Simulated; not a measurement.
# The perfect W wire along [111], 4 atoms a period

Aim: is the W wire along [111], 4 atoms a period a metal or a semiconductor?

Main program and level: unnamed code; DFT PBE, plane waves, PAW; relaxation of a wire's period, in the first sound run; inputs show where later runs differ.

This is a report of a sequence of runs, with most program output left out.

### 1. The starting structure

The cell holds 4 atoms: 4 W. Cell: a = 9.042 Å, b = 10.682 Å, c = 2.745 Å, α = 90.0°, β = 90.0°, γ = 90.0°. Vacuum lies along a and b. The structure's axis is c.

### 2. The relaxed wire

Band widths follow the bond lengths, so the wire is relaxed first. The atoms and the third cell vector are free; the box across stays fixed as vacuum. A Fermi-Dirac smearing is set since the result may be a metal. The pressure printed is a third of the stress's trace over the whole box, vacuum included; only the stress along the axis is relaxed.

input.yaml

```yaml
crystal:
  lattice:
    - [9.042, 0.0, 0.0]
    - [0.0, 10.682, 0.0]
    - [0.0, 0.0, 2.74530053]
  atoms:
    - { symbol: W, position: [0.376023004, 0.439444587, 0.0] }
    - { symbol: W, position: [0.376023004, 0.681748852, 0.333333333] }
    - { symbol: W, position: [0.62392485, 0.318292455, 0.333333333] }
    - { symbol: W, position: [0.62392485, 0.56059672, 0.666666667] }
kpoints:
  mp_grid: { grid: [1, 1, 30] }
scf:
  occupations: { method: fermi_dirac, width: 0.05 }
hamiltonian:
  xc: pbe
relax:
  cell: { fix: [a, b, alpha, beta, gamma] }
  max_steps: 60
```

Launch:

```sh
$ dft run input.yaml --threads 4 --pin off --max-ram 16384MiB --backend cpu --events-out ev --progress --plain --runs-dir out
```

Elapsed: 45 s, on 4 threads of Intel Xeon Platinum 8559C (Emerald Rapids), shared host; peak memory 0.67 GiB; 2.7 min of CPU time.

Step by step (22 of 28):

```tsv
step	energy less that of the first step (eV)	largest force component (eV/Å)	pressure (GPa)	volume (Å³)
1	0.0000	3.0800	-7.82	265.16
2	-1.3945	1.5868	1.12	259.74
4	-1.5634	0.1943	0.07	259.20
5	-1.5670	0.0245	0.06	259.49
6	-1.5719	0.0198	0.05	259.46
7	-1.5683	0.3679	-0.69	259.39
9	-1.5765	0.1304	-0.15	258.66
10	-1.5784	0.0957	-0.12	259.12
11	-1.5813	0.0383	0.04	259.30
13	-1.5828	0.0059	0.03	259.25
14	-1.5826	0.1637	-0.24	259.20
15	-1.5835	0.0233	0.02	259.09
16	-1.5840	0.0583	-0.05	259.03
18	-1.5847	0.0400	-0.04	259.05
19	-1.5851	0.0156	0.02	259.19
20	-1.5854	0.0472	-0.07	259.17
22	-1.5858	0.0293	0.04	259.07
23	-1.5859	0.0078	0.02	259.06
24	-1.5856	0.0930	-0.15	259.01
25	-1.5860	0.0080	0.02	259.04
27	-1.5861	0.0075	0.02	259.05
28*	-1.5856	0.0075	0.02	259.05
```

Relaxation steps marked * repeat the geometry before them on a plane-wave basis chosen anew for their cell, so energy and pressure can jump there. Other such steps can lie between the rows shown. Relaxation steps 7, 12, 14, 24, 26 were tried and not accepted.

The run keeps the 2 symmetry operations that it works with, so distortions that break them were not tested.

```tsv
cell as run	before	after	change
c (Å)	2.745	2.682	-2.3 %
```

The atoms that moved most (Å, along periodic axes as changes of fractional coordinates times the final cell, across vacuum about the mean position):

```tsv
atom	dx	dy	dz	length
W2	0.983	0.065	0.000	0.985
W3	-0.983	-0.065	0.000	0.985
W4	0.095	-0.562	-0.109	0.581
W1	-0.095	0.562	0.109	0.581
```

Final coordinates:

```cif
data_structure
_symmetry_space_group_name_H-M 'P 1'
_symmetry_Int_Tables_number 1
_cell_length_a 9.0420
_cell_length_b 10.6820
_cell_length_c 2.6820
_cell_angle_alpha 90.000
_cell_angle_beta 90.000
_cell_angle_gamma 90.000
_cell_volume 259.05
loop_
_atom_site_label
_atom_site_type_symbol
_atom_site_fract_x
_atom_site_fract_y
_atom_site_fract_z
_atom_site_occupancy
W1 W 0.36557 0.49210 0.04076 1
W2 W 0.48476 0.68783 0.33342 1
W3 W 0.51519 0.31221 0.33325 1
W4 W 0.63438 0.50794 0.62591 1
```

Numbers from this step:

```yaml
energy_at_zero_smearing: -41529.3321 eV
cell_length_along_the_wire: 2.682 Å
```

The cell's length comes to 2.682 Å with spin left out.

### 3. The perfect wire

This step: DFT PBE, plane waves, PAW; channels and complex bands of a perfect wire.

At the relaxed period the Bloch states of the perfect wire are found at each energy: those that move forward count the open channels, and those that decay describe how a disturbance dies away inside the wire itself. An energy step of 0.035 eV is under the 0.039 eV that the program asks for its thermal average at 300 K.

input.yaml

```yaml
crystal:
  lattice:
    - [9.042, 0.0, 0.0]
    - [0.0, 10.682, 0.0]
    - [0.0, 0.0, 2.6819976112]
  atoms:
    - { symbol: W, position: [0.365567378, 0.492103162, 0.040760245] }
    - { symbol: W, position: [0.484761165, 0.687830701, 0.333416624] }
    - { symbol: W, position: [0.515186689, 0.312210606, 0.333250043] }
    - { symbol: W, position: [0.634380476, 0.507938145, 0.625906421] }
kpoints:
  mp_grid: { grid: [1, 1, 30] }
  band_path: { path: ["Γ", Z], npoints: 50 }
scf:
  occupations: { method: fermi_dirac, width: 0.05 }
hamiltonian:
  xc: pbe
output:
  transmission:
    e_range: [-2, 2]
    de: 0.035
    kmesh: [1, 1]
    reduced_basis: true
    leads: [[0, 0]]
  dos: { e_range: [-5, 4] }
  write_potential: true
  write_density: true
  volumetric_format: npy
  elf: true
```

Elapsed: 94 s, on 4 threads; peak memory 1.8 GiB; 5.8 min of CPU time.

This step gave:

```yaml
channels_at_the_energy_nearest_the_fermi_level_one_spin: 5
conductance_of_the_lead_as_this_run_defines_it: 4.937 G₀
band_gap: 0 eV
```

Open channels of the lead, one spin against energy, zero at the Fermi level:

```tsv
energy (eV)	open channels of the lead, one spin
-2.000	2
-1.790	3
-1.615	4
-1.405	3
-1.195	6
-0.985	2
-0.810	6
-0.600	6
-0.390	4
-0.215	5
-0.005	5
0.205	4
0.415	6
0.590	6
0.800	8
1.010	6
1.185	3
1.395	5
1.605	4
1.815	6
```

The slowest values at each energy, most degenerate partners merged, listed up to 1.5 1/Å. Table of Im kz of the slowest decaying states by energy, zero at the Fermi level:

```tsv
energy (eV)	decay 1 (Å⁻¹)	decay 2 (Å⁻¹)	decay 3 (Å⁻¹)	decay 4 (Å⁻¹)
-2.000	0.0912	0.165	0.212	0.248
-1.790	0.138	0.180	0.221	0.228
-1.615	0.140	0.195	0.206	0.382
-1.405	0.111	0.130	0.160	0.199
-1.195	0.0536	0.0756	0.373	0.386
-0.985	0.0102	0.0254	0.112	0.174
-0.810	0.116	0.186	0.325	0.357
-0.600	0.151	0.179	0.266	0.333
-0.390	0.0168	0.104	0.122	0.159
-0.215	0.0779	0.125	0.152	0.265
-0.005	0.126	0.201	0.204	0.230
0.205	0.0500	0.0514	0.166	0.206
0.415	0.145	0.149	0.216	0.323
0.590	0.111	0.185	0.218	0.309
0.800	0.213	0.221	0.280	0.355
1.010	0.0366	0.189	0.193	0.215
1.185	0.0775	0.135	0.152	0.167
1.395	0.159	0.206	0.257	0.273
1.605	0.0783	0.196	0.221	0.237
1.815	0.133	0.221	0.247	0.289
```

The electronic bands at the labelled points (eV, zero at the Fermi level):

```tsv
point	band 25	band 26	band 27	band 28	band 29	band 30	band 31	band 32
Γ	-1.54	-1.23	-0.53	-0.18	0.18	0.91	1.04	1.12
halfway	-1.17	-1.02	-0.95	-0.62	-0.27	0.21	0.72	1.09
Z	-0.40	-0.30	-0.21	1.00	1.02	1.41	1.71	2.41
```

Valence density in the ca plane at fractional y = 0.492, with atoms of W within 0.2 Å of it. It is the smooth field of the valence electrons, not physical close to the nuclei.

Values in e/Å³, 24 rows by 14 columns, each cell a mean:
```
0.0 0.0 0.0 0.0 0.0 0.0 0.0 0.0 0.0 0.0 0.0 0.0 0.0 0.0
0.0 0.0 0.0 0.0 0.0 0.0 0.0 0.0 0.0 0.0 0.0 0.0 0.0 0.0
0.0 0.0 0.0 0.0 0.0 0.0 0.0 0.0 0.0 0.0 0.0 0.0 0.0 0.0
0.0 0.0 0.0 0.0 0.0 0.0 0.0 0.0 0.0 0.0 0.0 0.0 0.0 0.0
0.1 0.1 0.1 0.1 0.1 0.1 0.1 0.1 0.1 0.1 0.1 0.1 0.1 0.1
0.1 0.1 0.1 0.1 0.2 0.2 0.2 0.3 0.3 0.3 0.3 0.2 0.2 0.1
0.3 0.3 0.3 0.3 0.3 0.5 0.9 1.5 2.0 2.0 1.7 1.2 0.7 0.4
0.5 0.4 0.4 0.4 0.7 1.5 2.8 4.1 4.7 4.8 4.6 3.6 2.1 1.0
0.7 0.5 0.4 0.5 1.0 2.2 4.1 5.2 4.9 4.7 5.2 4.8 3.1 1.5
0.5 0.4 0.4 0.5 0.7 1.5 2.9 4.2 4.7 4.8 4.6 3.7 2.2 1.0
0.4 0.4 0.3 0.4 0.4 0.6 1.0 1.5 1.9 2.1 1.9 1.4 0.8 0.5
0.4 0.4 0.4 0.4 0.4 0.4 0.4 0.4 0.5 0.5 0.5 0.5 0.5 0.5
1.0 1.0 0.8 0.6 0.5 0.4 0.4 0.3 0.4 0.4 0.4 0.5 0.7 0.9
3.9 3.9 3.4 2.4 1.3 0.7 0.4 0.4 0.4 0.4 0.6 1.3 2.3 3.4
4.7 4.7 5.3 4.7 2.8 1.3 0.6 0.4 0.4 0.6 1.1 2.5 4.4 5.2
4.9 4.8 5.2 4.5 2.7 1.2 0.6 0.5 0.5 0.6 1.1 2.4 4.2 5.2
3.7 3.8 3.3 2.3 1.2 0.6 0.4 0.3 0.3 0.4 0.6 1.1 2.0 3.1
0.8 0.9 0.7 0.5 0.4 0.3 0.2 0.2 0.2 0.2 0.2 0.3 0.4 0.7
0.1 0.1 0.1 0.1 0.1 0.1 0.1 0.1 0.1 0.1 0.1 0.1 0.1 0.1
0.0 0.0 0.0 0.0 0.0 0.0 0.0 0.0 0.0 0.0 0.0 0.0 0.0 0.0
0.0 0.0 0.0 0.0 0.0 0.0 0.0 0.0 0.0 0.0 0.0 0.0 0.0 0.0
0.0 0.0 0.0 0.0 0.0 0.0 0.0 0.0 0.0 0.0 0.0 0.0 0.0 0.0
0.0 0.0 0.0 0.0 0.0 0.0 0.0 0.0 0.0 0.0 0.0 0.0 0.0 0.0
0.0 0.0 0.0 0.0 0.0 0.0 0.0 0.0 0.0 0.0 0.0 0.0 0.0 0.0
```
Columns run along c (2.7 Å), rows up along a (9.0 Å). Atoms in or near the plane, at fractional coordinates: W at (0.04, 0.37), W at (0.63, 0.63).

ELF in the ca plane at fractional y = 0.492, with atoms of W within 0.2 Å of it. It is the smooth field of the valence electrons, not physical close to the nuclei.

Ten even steps from '_' (0.00) to '@' (0.72), each cell a mean:
```
____________________________
__........__________________
--======--::::....____....::
==**####++==--::........::--
++##%%##**==--::..........--
++##%%##++--::::::::::....::
==####**==--++##%%%%##++----
==****====**%%@@%%%%%%@@%%++
====++--==%%@@##--::++@@@@**
--====----**%%@@####%%@@%%==
========--::--++******++==--
============--------==++++++
====--::::--==++++++========
%%%%%%##++----====----++%%@@
--::**@@@@++--====--++%%@@##
----**@@@@**==++++==++%%@@##
@@@@@@%%**====**##++==++##%%
==++==----==**%%%%++--::::--
......::--++##%%%%**--::....
......::==++##%%##**==::....
......::--==++**++==--::....
______....::::::::::....____
____________________________
____________________________
```
Columns run along c (2.7 Å), rows up along a (9.0 Å). Atoms in or near the plane, at fractional coordinates: W at (0.04, 0.37), W at (0.63, 0.63).

Electrostatic potential energy in the ca plane at fractional y = 0.492, with atoms of W within 0.2 Å of it. With pseudopotentials it is smooth inside the atoms' cores, unlike the true potential.

Ten even steps from '_' (-64 eV) to '@' (7 eV), each cell a mean:
```
@@@@@@@@@@@@@@@@@@@@@@@@@@@@
@@@@@@@@@@@@@@@@@@@@@@@@@@@@
@@@@@@@@@@@@@@@@@@@@@@@@@@@@
@@@@@@@@@@@@@@@@@@@@@@@@@@@@
@@@@@@@@@@@@@@@@@@@@@@@@@@@@
@@@@@@@@@@@@%%%%%%%%%%%%%%@@
%%@@@@@@%%##**++======++##%%
%%%%%%%%##++--..____..::==**
##%%%%%%**==..__________::++
%%%%%%%%##++--..______::==**
%%@@@@@@%%##**++======++##%%
%%%%@@@@@@%%%%%%%%%%%%%%%%%%
******##%%%%@@@@@@@@%%%%##**
....::--++##%%%%@@%%##++--::
______..--++##%%%%%%**--..__
______..--++##%%%%%%**--..__
::::::==++##%%@@@@%%##**==::
******##%%%%@@@@@@@@%%%%##**
%%%%%%@@@@@@@@@@@@@@@@@@@@%%
@@@@@@@@@@@@@@@@@@@@@@@@@@@@
@@@@@@@@@@@@@@@@@@@@@@@@@@@@
@@@@@@@@@@@@@@@@@@@@@@@@@@@@
@@@@@@@@@@@@@@@@@@@@@@@@@@@@
@@@@@@@@@@@@@@@@@@@@@@@@@@@@
```
Columns run along c (2.7 Å; values clipped at the 3rd and 97th percentile), rows up along a (9.0 Å). Atoms in or near the plane, at fractional coordinates: W at (0.04, 0.37), W at (0.63, 0.63).

By hand: the program gives 3.9602 × 10^14 S/m² over the cell's cross-section of 96.59 Å² = 9.659 × 10^-19 m², so one cell conducts 3.825 × 10^-4 S. Divided by G0 = 2e²/h = 7.748 × 10^-5 S this is 4.94 G0, a resistance of 2.61 kΩ.

At the computed energy nearest the Fermi level there are 5 channels a spin, and the thermal average gives 4.94 G₀.

### 4. Levels at the same atoms, level LDA, cutoff 420 eV

This step: DFT LDA, plane waves, PAW; bands of a perfect wire at the PBE geometry.

The atoms stay at the PBE geometry and the functional changes. At fixed atoms LDA and the gradient-corrected functionals usually give like bands; this run checks that. Against the first PBE run of this kind, the mesh along the wire has 23 points against 30.

input.yaml, the sections that differ from step 3:

```yaml
kpoints:
  mp_grid: { grid: [1, 1, 23] }
  band_path: { path: ["Γ", Z], npoints: 50 }
hamiltonian:
  xc: lda
# crystal, scf: as in step 3
# output: removed
```

Run time: 3.1 s. Hardware: 4 threads; peak memory 0.62 GiB; 11 s of CPU time.

This step gave:

- energy at zero smearing: -40508.3155 eV

Electronic bands along the path, in eV, zero at the Fermi level:

```tsv
point	band 25	band 26	band 27	band 28	band 29	band 30	band 31	band 32
Γ	-1.55	-1.24	-0.55	-0.20	0.18	0.92	1.02	1.12
halfway	-1.18	-1.03	-0.97	-0.62	-0.28	0.18	0.69	1.05
Z	-0.41	-0.30	-0.24	0.99	1.01	1.39	1.69	2.35
```

Bands cross the Fermi level, as under PBE at the relaxed period.

### 5. Another level of theory, level PBEsol, cutoff 420 eV

This step: DFT PBEsol, plane waves, PAW; bands of a perfect wire at the PBE geometry.

input.yaml, as its differences from that of step 4:

```diff
@@ -16,2 +16,2 @@
 hamiltonian:
-  xc: lda
+  xc: pbesol
```

The job ended after 3 s (4 threads; peak memory 0.61 GiB).

Bands cross the Fermi level, as under PBE at the relaxed period.

### 6. Another level of theory, level r2SCAN, cutoff 500 eV

This step: DFT r2SCAN, plane waves, PAW; bands of a perfect wire at the PBE geometry.

The atoms stay at the PBE geometry and the functional changes. r2SCAN also reads the kinetic-energy density; it often gives larger moments and wider gaps than PBE, at a higher cost. Against the first PBE run of this kind, the cutoff is 500 eV against 420 and the mesh along the wire has 23 points against 30.

input.yaml, as its differences from that of step 5:

```diff
@@ -16,2 +16,2 @@
 hamiltonian:
-  xc: pbesol
+  xc: r2scan
```

Run time: 7.9 s. Hardware: 4 threads; peak memory 1.1 GiB.

Electronic bands along the path, in eV, zero at the Fermi level:

```tsv
point	band 25	band 26	band 27	band 28	band 29	band 30	band 31	band 32
Γ	-1.62	-1.33	-0.51	-0.14	0.14	0.92	1.13	1.18
halfway	-1.26	-1.09	-1.00	-0.73	-0.37	0.26	0.80	1.23
Z	-0.40	-0.35	-0.19	1.05	1.06	1.49	1.81	2.66
```

Bands cross the Fermi level, as under PBE at the relaxed period.

### 7. Two-component spinors

This step: DFT PBE, plane waves, fully relativistic PAW; bands of a perfect wire with spin-orbit coupling.

Spin-orbit coupling mixes the spins and splits bands that cross or touch without it, so it can open or close channels. Fully relativistic datasets take the place of the scalar ones. Against the first PBE run of this kind, the mesh along the wire has 19 points against 30.

input.yaml, as its differences from that of step 6:

```diff
@@ -11,3 +11,3 @@
 kpoints:
-  mp_grid: { grid: [1, 1, 23] }
+  mp_grid: { grid: [1, 1, 19] }
   band_path: { path: ["Γ", Z], npoints: 50 }
@@ -16,2 +16,6 @@
 hamiltonian:
-  xc: r2scan
+  xc: pbe
+  pseudopotentials: { kind: paw_fr }
+magnetization:
+  noncollinear: true
+  spin_orbit: true
```

Elapsed: 26 s, on 4 threads; peak memory 1.6 GiB.

This step gave:

```
energy at zero smearing : -41627.8160 eV
```

The electronic bands at the labelled points (eV, zero at the Fermi level):

```tsv
point	band 53	band 54	band 55	band 56	band 57	band 58	band 59	band 60
Γ	-0.53	-0.53	-0.21	-0.21	0.15	0.15	0.86	0.86
halfway	-0.96	-0.96	-0.69	-0.69	-0.26	-0.26	0.20	0.20
Z	-0.15	-0.15	0.94	0.94	0.96	0.96	1.36	1.36
```

Bands cross the Fermi level, as under PBE at the relaxed period, with no moment.

### 8. At a strained period, period over the relaxed period 0.97, k-mesh 1×1×24

This step: DFT PBE, plane waves, PAW; relaxation at a fixed period.

The period is set to 0.97 times the relaxed one and the atoms relax within it: strain changes bond lengths and angles, which shifts the bands against each other. Against the first PBE run of this kind, the mesh along the wire has 24 points against 30.

The cell differs from the one that the last finished run ended in (c 2.682 → 2.602 Å).

input.yaml, as its differences from that of step 7:

```diff
@@ -4,3 +4,3 @@
     - [0.0, 10.682, 0.0]
-    - [0.0, 0.0, 2.6819976112]
+    - [0.0, 0.0, 2.6015376829]
   atoms:
@@ -11,3 +11,3 @@
 kpoints:
-  mp_grid: { grid: [1, 1, 19] }
+  mp_grid: { grid: [1, 1, 24] }
   band_path: { path: ["Γ", Z], npoints: 50 }
@@ -17,5 +17,6 @@
   xc: pbe
-  pseudopotentials: { kind: paw_fr }
-magnetization:
-  noncollinear: true
-  spin_orbit: true
+relax:
+  max_steps: 40
+  f_tol: 0.02
+output:
+  stress: true
```

It took 6.4 s on 4 threads; peak memory 0.66 GiB.

(Part 1 of 2 ends here.)

[Logs are printed without paths, hosts, clocks, repeated set-up lines and the standing remarks that a program may print on its own settings, such as how far it seeks lower states.]

[Hosts, paths, dates, database ids (printed as entryN), source tags and the programs' standing remarks are cut or masked in the printed files.]
